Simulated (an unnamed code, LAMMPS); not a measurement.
# How settings change the result for free surface of ionic liquid triethylsulfonium acetate with Li salt at 300 K (95 atoms), part 3 of 4

Aim: see how far forces, energy and gap of free surface of ionic liquid triethylsulfonium acetate with Li salt at 300 K (95 atoms) move when the settings change, and what each change costs. A setting counts as converged where the r.m.s. difference of forces stays under 1 % of the r.m.s. force.

unnamed code; Kohn-Sham DFT, PBE+D4, PAW (set soft_2), plane waves.

The cell: 26 C, 3 S, 57 H, 8 O and 1 Li. The network of contacts between molecules at the start is that of the classical potential that made the cell. Only the Γ point is sampled in the main run, in a cell whose shortest periodic width is 10 Å.

So far. Step 9 (Functional r2SCAN+D4 (500 eV)): Forces differ from the reference by 164 meV/Å r.m.s., 17 % of their size; the gap by +0.43 eV. Step 10 (Cutoff 300 eV): Forces differ from the reference by 78 meV/Å r.m.s., 8.2 % of their size, far over a tolerance of 1 %; the energy by +96 meV/atom and the gap by +0.012 eV. The setting is coarser than the default on purpose.

## Step 11: R2SCAN+rVV10 (500 eV)

The model changes to r2SCAN+rVV10: the semilocal functional is swapped along with the treatment of dispersion, so the differences belong to both. Besides, the cutoff goes from 420 to 500 eV.

This step: Kohn-Sham DFT, r2SCAN+rVV10, PAW (set soft_2), plane waves (unnamed code).

File input.yaml:

```yaml
crystal:
  lattice:
    - [9.5373, 0.0, 0.0]
    - [0.0, 9.5373, 0.0]
    - [0.0, 0.0, 22.26098]
  atoms:
    [... the 95 atom lines of step 3 ...]
kpoints:
  mp_grid: { grid: [1, 1, 1] }
hamiltonian:
  xc: r2scan
  dispersion: rvv10
scf:
  occupations: { method: fixed }
output:
  forces: true
  populations: intrinsic
  dos:
    method: { smearing: { sigma: 0.1 } }
    de: 0.1
    projected: { site_lists: { C: [C], H: [H], Li: [Li], O: [O], S: [S] } }
  eigenvalues: true
```

Launch:

```console
$ dft run input.yaml --threads 4 --pin off --max-ram 8192MiB --backend cpu --events-out ev --progress --plain --runs-dir out
```

Numbers of over 12 decimals in the logs are rounded to 6 here.

The program printed:

```text
[...]
Crystal: 95 atoms, lattice volume = 2024.861 Å³
Basis set: ecut = 500 eV, 51485 PW (Γ), exchange–correlation on 320×320×768 points (64 copies of the dense FFT grid, shifted against one another)
Bands: 210, of which v1, the nominal top of the filled ones, is band 115 counted from 1 (114 counted from 0)
Symmetry: 1 space group operations
[...]
k-points: 1
[... 6 lines on functional and potentials left out ...]
rVV10 density: all electrons in the spheres
[...]
SCF iter   1: F=—  HF=-14916.581012 eV  |F-HF|=—  |Δ(HF+E_count)|=         —  Δρ=7.45e-3  dr2=3.30e0  dr2_τ=6.93e0  ethr=1.77e-3  ⟨swp⟩=6.0  Hψ=838  notcnv=0  defer=92
[...]
SCF iter   9: F=—  HF=-14913.934964 eV  |F-HF|=—  |Δ(HF+E_count)|=   7.44e-6  Δρ=6.90e-6  dr2=8.50e-7  dr2_τ=1.15e-7  ethr=8.63e-10  ⟨swp⟩=3.0  Hψ=239  notcnv=0  defer=92
SCF iter  10: F=-14913.934964 eV  HF=-14913.934964 eV  |F-HF|=8.15e-8  |Δ(HF+E_count)|=   4.24e-7  Δρ=1.87e-6  dr2=5.91e-8  dr2_τ=7.54e-9  ethr=4.35e-11  ⟨swp⟩=23.0  Hψ=2048  notcnv=0
SCF 1 converged in 10 iterations: F = -14913.934964 eV  dr2 = 5.91e-8
[...]
SCF converged after 10 iterations
Free energy (F): -14913.934964 eV
[...]
Internal energy: -14913.934964 eV  (E = F + TS)
E sigma→0 (E₀):  -14913.934964 eV
Fermi energy:    -1.149886 eV
[...]
Σ components = -14913.934964   (vs F -14913.934964, Δ=0.00e0)
--- Forces (eV/Å), atoms counted from 1 ---
  atom   1  C     -1.07780255    -3.81775131    -1.12797945
  atom   2  C     -1.03945150     0.31347429     0.22361955
  atom   3  S      0.15210854     1.97303072     1.13750520
  atom   4  C     -0.66518903     0.33389187    -1.24844781
[...]
atom  95  Li     0.32432105    -0.09799068    -0.73374329
  max |Σ_I F_I| component: 1.83e-4 eV/Å
--- Band table (eV) ---
[...]
--- intrinsic populations: 95 sites ---
  site symbol       q [e]
     0      C      4.5439
     1      C      4.3933
     2      S      5.2934
[...]
94     Li      2.2539
  spilling = -0.000000 (of n_electrons = 230.000000)
```

It took 3.2 min on 4 threads of Arm Neoverse V1, shared host; peak memory 6.5 GiB.

Keys that differ from the reference: hamiltonian.dispersion = "rvv10" and hamiltonian.xc = "r2scan".

Forces differ from the reference by 152 meV/Å r.m.s., 16 % of their size; the gap by +0.45 eV.

## Step 12: K-mesh 2×2×1

A denser mesh tests the sampling of the Brillouin zone.

This step: Kohn-Sham DFT, PBE+D4, PAW (set soft_2), plane waves (unnamed code).

input.yaml, the sections that differ from step 11:

```yaml
kpoints:
  mp_grid: { grid: [2, 2, 1] }
hamiltonian:
  xc: pbe
  dispersion: d4
output:
  forces: true
  populations: true
  dos:
    method: { smearing: { sigma: 0.08 } }
    de: 0.1
    projected: { site_lists: { C: [C], H: [H], Li: [Li], O: [O], S: [S] } }
  eigenvalues: true
# crystal, scf: as in step 11
```

The program printed:

```text
[...]
Crystal: 95 atoms, lattice volume = 2024.861 Å³
Basis set: ecut = 420 eV, 39611 PW (Γ), exchange–correlation on 128×128×300 points (8 copies of the dense FFT grid, shifted against one another)
Bands: 210, of which v1, the nominal top of the filled ones, is band 115 counted from 1 (114 counted from 0)
Symmetry: 1 space group operations
[...]
k-points: 4
[...]
SCF iter   1: F=—  HF=-14888.289715 eV  |F-HF|=—  |Δ(HF+E_count)|=         —  Δρ=5.72e-3  dr2=2.83e0  ethr=1.77e-3  ⟨swp⟩=5.0  Hψ=3083  notcnv=0  defer=368
[...]
SCF iter  10: F=—  HF=-14886.985543 eV  |F-HF|=—  |Δ(HF+E_count)|=   4.52e-7  Δρ=2.93e-6  dr2=1.13e-7  ethr=3.75e-10  ⟨swp⟩=2.0  Hψ=934  notcnv=0  defer=360
SCF iter  11: F=-14886.985543 eV  HF=-14886.985543 eV  |F-HF|=1.76e-9  |Δ(HF+E_count)|=   7.48e-8  Δρ=1.21e-6  dr2=2.28e-8  ethr=4.35e-11  ⟨swp⟩=22.5  Hψ=7743  notcnv=0
SCF 1 converged in 11 iterations: F = -14886.985543 eV  dr2 = 2.28e-8
[...]
SCF converged after 11 iterations
Free energy (F): -14886.985543 eV
[...]
Internal energy: -14886.985543 eV  (E = F + TS)
E sigma→0 (E₀):  -14886.985543 eV
Fermi energy:    -0.875713 eV
[...]
Σ components = -14886.985543   (vs F -14886.985543, Δ=0.00e0)
--- Forces (eV/Å), atoms counted from 1 ---
  atom   1  C     -1.10419318    -3.75428684    -1.06269053
  atom   2  C     -1.05302245     0.14446429     0.12034355
  atom   3  S      0.23361570     1.80723814     1.19864299
  atom   4  C     -0.53780825     0.22045323    -1.16628892
[...]
atom  95  Li     0.36322187    -0.13126961    -0.73124509
  max |Σ_I F_I| component: 5.39e-5 eV/Å
--- Band table (eV) ---
[...]
--- Löwdin populations: 95 sites ---
  site symbol       q [e]
     0      C      4.4603
     1      C      4.3278
     2      S      5.2469
[...]
94     Li      2.2643
  spilling = 0.015039 (of n_electrons = 230.000000)
```

Run time: 70 s. Hardware: 4 threads; peak memory 6.5 GiB.

The program notes that it cut back its work space to fit the memory limit.

Forces differ from the reference by 4.1 meV/Å r.m.s., 0.43 % of their size, within a tolerance of 1 %; the energy by +0.15 meV/atom and the gap by -0.027 eV.

## Step 13: Other settings

Changed here: basis.ecutwfc = "800 eV", scf.algorithm = "direct_min" and scf.n_extra_bands = 4.

input.yaml, the sections that differ from step 12:

```yaml
kpoints:
  mp_grid: { grid: [1, 1, 1] }
scf:
  occupations: { method: fixed }
  algorithm: direct_min
  n_extra_bands: 4
output:
  forces: true
  populations: true
  dos:
    method: { smearing: { sigma: 0.1 } }
    de: 0.1
    projected: { site_lists: { C: [C], H: [H], Li: [Li], O: [O], S: [S] } }
  eigenvalues: true
basis:
  ecutwfc: "800 eV"
# crystal, hamiltonian: as in step 12
```

The program printed:

```text
[...]
davidson cushion auto → on  (no smearing: the cushion is to keep the highest requested band from converging to the state above it; pin scf.eigensolver.cushion to override)
Crystal: 95 atoms, lattice volume = 2024.861 Å³
Basis set: ecut = 800 eV, 103871 PW (Γ), exchange–correlation on 180×180×432 points (8 copies of the dense FFT grid, shifted against one another)
Bands: 119, of which v1, the nominal top of the filled ones, is band 115 counted from 1 (114 counted from 0)
Symmetry: 1 space group operations
[...]
k-points: 1
[...]
SCF iter   1: F=—  HF=-14888.604406 eV  |F-HF|=—  |Δ(HF+E_count)|=         —  Δρ=5.92e-3  dr2=2.87e0  ethr=1.77e-3  ⟨swp⟩=8.0  Hψ=613  notcnv=0
[...]
SCF iter   3: F=—  HF=-14887.321381 eV  |F-HF|=—  |Δ(HF+E_count)|=    1.94e0  Δρ=1.53e-3  dr2=5.30e-2  ethr=1.52e-5  ⟨swp⟩=5.0  Hψ=597  notcnv=0
eigensolver tolerance schedule calibrated: the retry pair's looser diagonalisation under-reported the residual by θ = 0.34 (0.18/decade); ethr = c·dr2/N_el runs at the constant in force after the calibration composes with the one it found (an armed cap, an earlier calibration), c = 3.2e-2
SCF iter   4: F=—  HF=-14887.306077 eV  |F-HF|=—  |Δ(HF+E_count)|=   1.53e-2  Δρ=1.18e-4  dr2=2.57e-4  ethr=7.30e-6  ⟨swp⟩=4.0  Hψ=276  notcnv=0
[...]
SCF iter   8: F=-14887.306014 eV  HF=-14887.306014 eV  |F-HF|=2.11e-8  |Δ(HF+E_count)|=   2.02e-7  Δρ=9.21e-7  dr2=2.46e-8  ethr=1.05e-10  ⟨swp⟩=4.0  Hψ=314  notcnv=0
SCF 1 converged in 8 iterations: F = -14887.306014 eV  dr2 = 2.46e-8
  Residual-converged pass: ⟨swp⟩=4.0  Hψ=336  notcnv=0  max |occ|·‖R‖ = 5.9e-6 eV (tolerance 6.7e-6 eV)  dr2=3.00e-8  dr2_onsite=5.18e-10  max |Δocc| = 0.0e0
[...]
SCF converged after 8 iterations
Stability not checked: this state was not tested for a lower state beside it, because a direct minimisation reached the state, and no test of it is asked (direct_minimisation; see scf.lower_state_search)
Free energy (F): -14887.306014 eV
[...]
Internal energy: -14887.306014 eV  (E = F + TS)
E sigma→0 (E₀):  -14887.306014 eV
Fermi energy:    -0.871690 eV
[...]
Σ components = -14887.306014   (vs F -14887.306014, Δ=0.00e0)
--- Forces (eV/Å), atoms counted from 1 ---
  atom   1  C     -1.11328242    -3.74346476    -1.06913158
  atom   2  C     -1.04789895     0.15641722     0.11655274
  atom   3  S      0.22697388     1.81047969     1.19795624
  atom   4  C     -0.54103094     0.22968747    -1.17204120
[...]
atom  95  Li     0.36377699    -0.12561659    -0.73420163
  max |Σ_I F_I| component: 1.14e-4 eV/Å
--- Band table (eV) ---
[...]
--- Löwdin populations: 95 sites ---
  site symbol       q [e]
     0      C      4.4595
     1      C      4.3277
     2      S      5.2469
[...]
94     Li      2.2625
  spilling = 0.015044 (of n_electrons = 230.000000)
```

It took 98 s on 4 threads; peak memory 3.2 GiB; 6.4 min of CPU time.

Forces differ from the reference by 5.5 meV/Å r.m.s., 0.58 % of their size, within a tolerance of 1 %; the energy by -3.2 meV/atom.

Runs without a result: support functions high (refused); support functions high (refused).

## Step 14: Cost against change

Each row is set against the plane-wave reference (Kohn-Sham DFT, PBE+D4, PAW (set soft_2), plane waves; r.m.s. force component 0.954 eV/Å). Energies are set beside the reference only for runs with its functional, potentials and electron count. Times are for 4 threads of Arm Neoverse V1, shared host. The reference's time includes Bader charges and grids, which some other runs skip.

| run | Δ force, r.m.s. (meV/Å) | share of r.m.s. force (%) | Δ energy (meV/atom) | Δ gap (eV) | cycles | time | host memory (GiB) |
| --- | --- | --- | --- | --- | --- | --- | --- |
| reference | - | - | - | - | 11 | 6.1 min | 1.7 |
| functional LDA (no dispersion) | 241 | 25.3 | - | 0.114 | 11 | 18 s | 1.5 |
| cutoff 350 eV | 25.5 | 2.67 | 20.9 | 0.0046 | 11 | 14 s | 1.4 |
| accuracy high | 0.001 | 1.0e-4 | 0 | 0 | 11 | 21 s | 1.9 |
| functional r2SCAN+D4 (500 eV) | 164 | 17.2 | - | 0.427 | 10 | 68 s | 5.0 |
| cutoff 300 eV | 77.8 | 8.16 | 96.1 | 0.0123 | 10 | 12 s | 1.2 |
| r2SCAN+rVV10 (500 eV) | 152 | 16.0 | - | 0.445 | 10 | 3.2 min | 6.5 |
| k-mesh 2×2×1 | 4.09 | 0.428 | 0.151 | -0.0271 | 11 | 70 s | 6.5 |
| basis.ecutwfc = "800 eV", scf.algorithm = "direct_min" and scf.n_extra_bands = 4 | 5.51 | 0.578 | -3.22 | -1.0e-4 | 8 | 98 s | 3.2 |

## Step 15: What the reference run shows

With the settings judged, the reference run is read for its physics.

Neighbours are counted within 1.34 Å (H-C), 1.85 Å (C-C), 1.68 Å (C-O), 2.21 Å (C-S), 2.43 Å (O-Li), cutoffs set anew for this text.

Length of the force by element and coordination:

| element | coordination | atoms | mean length of the force (eV/Å) | spread | least | most |
| --- | --- | --- | --- | --- | --- | --- |
| C | all | 26 | 2.01 | 0.831 | 0.352 | 4.05 |
| C | 3 | 4 | 2.09 | 0.622 | 1.33 | 2.83 |
| C | 4 | 22 | 1.99 | 0.863 | 0.352 | 4.05 |
| H | all | 57 | 1.10 | 0.653 | 0.108 | 3.81 |
| Li | all | 1 | 0.830 | 0 | 0.830 | 0.830 |
| O | all | 8 | 1.81 | 0.664 | 0.519 | 2.87 |
| O | 1 | 4 | 2.04 | 0.604 | 1.34 | 2.87 |
| O | 2 | 4 | 1.58 | 0.642 | 0.519 | 2.14 |
| S | all | 3 | 2.15 | 0.0239 | 2.13 | 2.18 |

Löwdin charges by element and coordination (they lack the spilled electrons, 0.036 e an atom on average):

| element | coordination | atoms | mean charge (e) | spread | least | most |
| --- | --- | --- | --- | --- | --- | --- |
| C | all | 26 | -0.267 | 0.362 | -0.561 | 0.579 |
| C | 3 | 4 | 0.568 | 0.009 | 0.555 | 0.579 |
| C | 4 | 22 | -0.419 | 0.0752 | -0.561 | -0.318 |
| H | all | 57 | 0.213 | 0.0257 | 0.155 | 0.268 |
| Li | all | 1 | 0.738 | 0 | 0.738 | 0.738 |
| O | all | 8 | -0.578 | 0.0247 | -0.613 | -0.529 |
| O | 1 | 4 | -0.571 | 0.0291 | -0.611 | -0.529 |
| O | 2 | 4 | -0.584 | 0.0172 | -0.613 | -0.569 |
| S | all | 3 | 0.721 | 0.0439 | 0.659 | 0.753 |

Bader charges by element and coordination:

| element | coordination | atoms | mean Bader charge (e) | spread | least | most |
| --- | --- | --- | --- | --- | --- | --- |
| C | all | 26 | 0.197 | 0.633 | -0.148 | 1.72 |
| C | 3 | 4 | 1.68 | 0.0227 | 1.66 | 1.72 |
| C | 4 | 22 | -0.0723 | 0.0431 | -0.148 | 0.0239 |
| H | all | 57 | 0.0589 | 0.0486 | -0.0246 | 0.185 |
| Li | all | 1 | 0.892 | 0 | 0.892 | 0.892 |
| O | all | 8 | -1.28 | 0.0184 | -1.30 | -1.24 |
| O | 1 | 4 | -1.27 | 0.0172 | -1.28 | -1.24 |
| O | 2 | 4 | -1.29 | 0.0116 | -1.30 | -1.28 |
| S | all | 3 | 0.278 | 0.0477 | 0.211 | 0.318 |

States in the cell by windows of 1 eV, zero at the Fermi level; the larger projections on atomic orbitals stand beside the total:

| from (eV) | to (eV) | total | C p | H s | O p | S p |
| --- | --- | --- | --- | --- | --- | --- |
| -10 | -9 | 8.2 | 5.1 | 1.8 | 0.0 | 1.0 |
| -9 | -8 | 15.3 | 9.7 | 3.4 | 0.0 | 1.5 |
| -8 | -7 | 22.8 | 12.5 | 5.0 | 1.9 | 0.8 |
| -7 | -6 | 23.8 | 13.1 | 6.3 | 1.3 | 1.9 |
| -6 | -5 | 33.6 | 16.9 | 6.5 | 6.6 | 1.5 |
| -5 | -4 | 22.6 | 9.6 | 6.4 | 3.6 | 2.0 |
| -4 | -3 | 9.5 | 3.8 | 2.0 | 3.5 | 0.0 |
| -3 | -2 | 0.0 | 0.0 | 0.0 | 0.0 | 0.0 |
| -2 | -1 | 7.4 | 0.3 | 0.0 | 6.9 | 0.0 |
| -1 | 0 | 14.7 | 1.1 | 0.3 | 12.9 | 0.0 |
| 0 | 1 | 6.4 | 1.4 | 0.4 | 1.5 | 1.5 |
| 1 | 2 | 7.3 | 1.5 | 1.0 | 0.0 | 1.7 |
| 2 | 3 | 15.8 | 2.4 | 2.8 | 0.0 | 1.5 |
| 3 | 4 | 22.8 | 2.7 | 4.6 | 0.1 | 0.5 |
| 4 | 5 | 32.8 | 4.7 | 6.3 | 1.0 | 0.4 |

With fixed occupations the program's Fermi level is the highest filled level.

Between -26 and -10 eV lie 68 more states.

The levels nearest the highest filled one (over half full), pooled over k-points and spins:

| level less the highest filled one (eV) | occupation |
| --- | --- |
| -0.640 | 2 |
| -0.49 | 2 |
| -0.313 | 2 |
| -0.307 | 2 |
| -0.0683 | 2 |
| 0 | 2 |
| 0.241 | 0 |
| 0.294 | 0 |
| 1.04 | 0 |
| 1.62 | 0 |
| 1.90 | 0 |
| 1.94 | 0 |

Planar average of the electrostatic potential energy along the normal, with the Fermi level as zero, after a running mean with a triangular window 4 Å wide at its base:

| height (Å) | potential energy (eV) |
| --- | --- |
| 0.0 | 2.43 |
| 0.6 | 2.32 |
| 1.3 | 2.18 |
| 1.9 | 2.06 |
| 2.5 | 1.88 |
| 3.1 | 1.53 |
| 3.9 | 0.61 |
| 4.5 | -0.39 |
| 5.0 | -1.25 |
| 5.6 | -1.42 |
| 6.4 | -0.54 |
| 7.0 | 0.51 |
| 7.6 | 1.16 |
| 8.2 | 1.07 |
| 8.9 | 0.24 |
| 9.5 | -0.25 |
| 10.1 | -0.12 |
| 10.7 | 0.58 |
| 11.4 | 1.61 |
| 12.0 | 1.96 |
| 12.6 | 1.86 |
| 13.2 | 1.47 |
| 14.0 | 0.95 |
| 14.5 | 0.57 |
| 15.1 | 0.34 |
| 15.7 | 0.30 |
| 16.5 | 0.64 |
| 17.1 | 1.16 |
| 17.7 | 1.76 |
| 18.3 | 2.30 |
| 19.0 | 2.72 |
| 19.6 | 2.83 |
| 20.2 | 2.79 |
| 20.8 | 2.70 |
| 21.5 | 2.57 |
| 22.1 | 2.46 |

Electrostatic potential energy in the ca plane at fractional y = 0.131, with atoms of S and C and H and O within 0.2 Å of it. With pseudopotentials it is smooth inside the atoms' cores, unlike the true potential.

Ten even steps from '0' (-36 eV) to '9' (5 eV), each cell a mean:
```
88888999999999999999973489999845888875678889
88888999999999999999930069999888888740158899
88888999999999999999951289999999998720048899
88888999999999999999998999999999998851268999
88888899999999999999999999999999999873278999
88888899999999999999999999999999999872178999
88888889999999999999999999999999999987789999
88888889999999999999999999999999999998899999
88888888999999999999999999999999999999999999
88888888999999999999999999999999999999999999
88754678899999999999999999999999999999999999
88500068999999999999999999999999999999999999
74300068999999779999999999999999999999999999
50232478999995005999999999999999999899999999
75777778999992003999999999999999999999999999
88888888999996127999999999999999999999999999
88888888999999999999999999999999888888999999
88888888999999999999999999999988877678899999
88888888999999999999999999998888752126889999
88888888999999999999999999987766620003788999
88888889999999999999999999987400320003788999
88888889999999999999999999997100141015888999
88888899999999999999999999998400476667888899
88888999999999999999999999998734788776788889
```
Columns run along c (16.0 Å, from fractional 0.17 to 0.89 of the cell; values clipped at the 3rd and 97th percentile), rows up along a (9.5 Å). Atoms in or near the plane, at fractional coordinates: S at (0.74, 0.15), C at (0.67, 0.09), H at (0.78, 0.78), C at (0.23, 0.48), H at (0.18, 0.43), O at (0.40, 0.39).

Valence density in the ca plane at fractional y = 0.131, with atoms of S and C and H and O within 0.2 Å of it. It is the smooth field of the valence electrons, not physical close to the nuclei.

Ten steps, logarithmic in the rise over the least value, from '0' (0.0 e/Å³) to '9' (6.8 e/Å³), each cell a mean:
```
00000000000000000146764200135421235654210000
00000000000000000258985210012211246765310000
00000000000000000247875210000001246765310000
00000000000000000124543100000000135664210000
00000000000000000012221100000000125664200000
00000000000000000000111100000000013653100000
00000000000000000000111110000000002221000000
00000000000000000000011100000000000000000000
11111000000000000000000000000000000000000000
23332100000000000000000000000000000000000000
45553210000000000000000000000000000000000000
56664210001222110000000000000000000000000000
67764210012455421000000000000000110000000000
66664200024798631000000000000001110000000000
44443100025899731000000000000000110000000000
12222100014688531000000000000000000000000000
00110000012344310000000000000001111100000000
00110000000111100000000000011112343210000000
00111000000000000000000001222234565420000000
00111000000000000000000002455455556531000000
00010000000000000000000012566666556531000000
00000000000000000000000002467666555421000000
00000000000000000001111001357654444421000000
00000000000000000123432101256642234432100000
```
Columns run along c (16.0 Å, from fractional 0.20 to 0.92 of the cell), rows up along a (9.5 Å). Atoms in or near the plane, at fractional coordinates: S at (0.74, 0.15), C at (0.67, 0.09), H at (0.78, 0.78), C at (0.23, 0.48), O at (0.40, 0.39).

Mean Löwdin charges: C -0.27, H +0.21, Li +0.74, O -0.58, S +0.72 e (they miss 1.5 % of the electrons, so they add up to more than the cell's charge). Mean Bader charges: C +0.20, H +0.06, Li +0.89, O -1.28, S +0.28 e.

[end of part 3 of 4]

[Logs are printed without paths, hosts, clocks, repeated set-up lines and the standing remarks that a program may print on its own settings, such as how far it seeks lower states.]

[Hosts, paths, dates, database ids (printed as entryN), source tags and the programs' standing remarks are cut or masked in the printed files.]
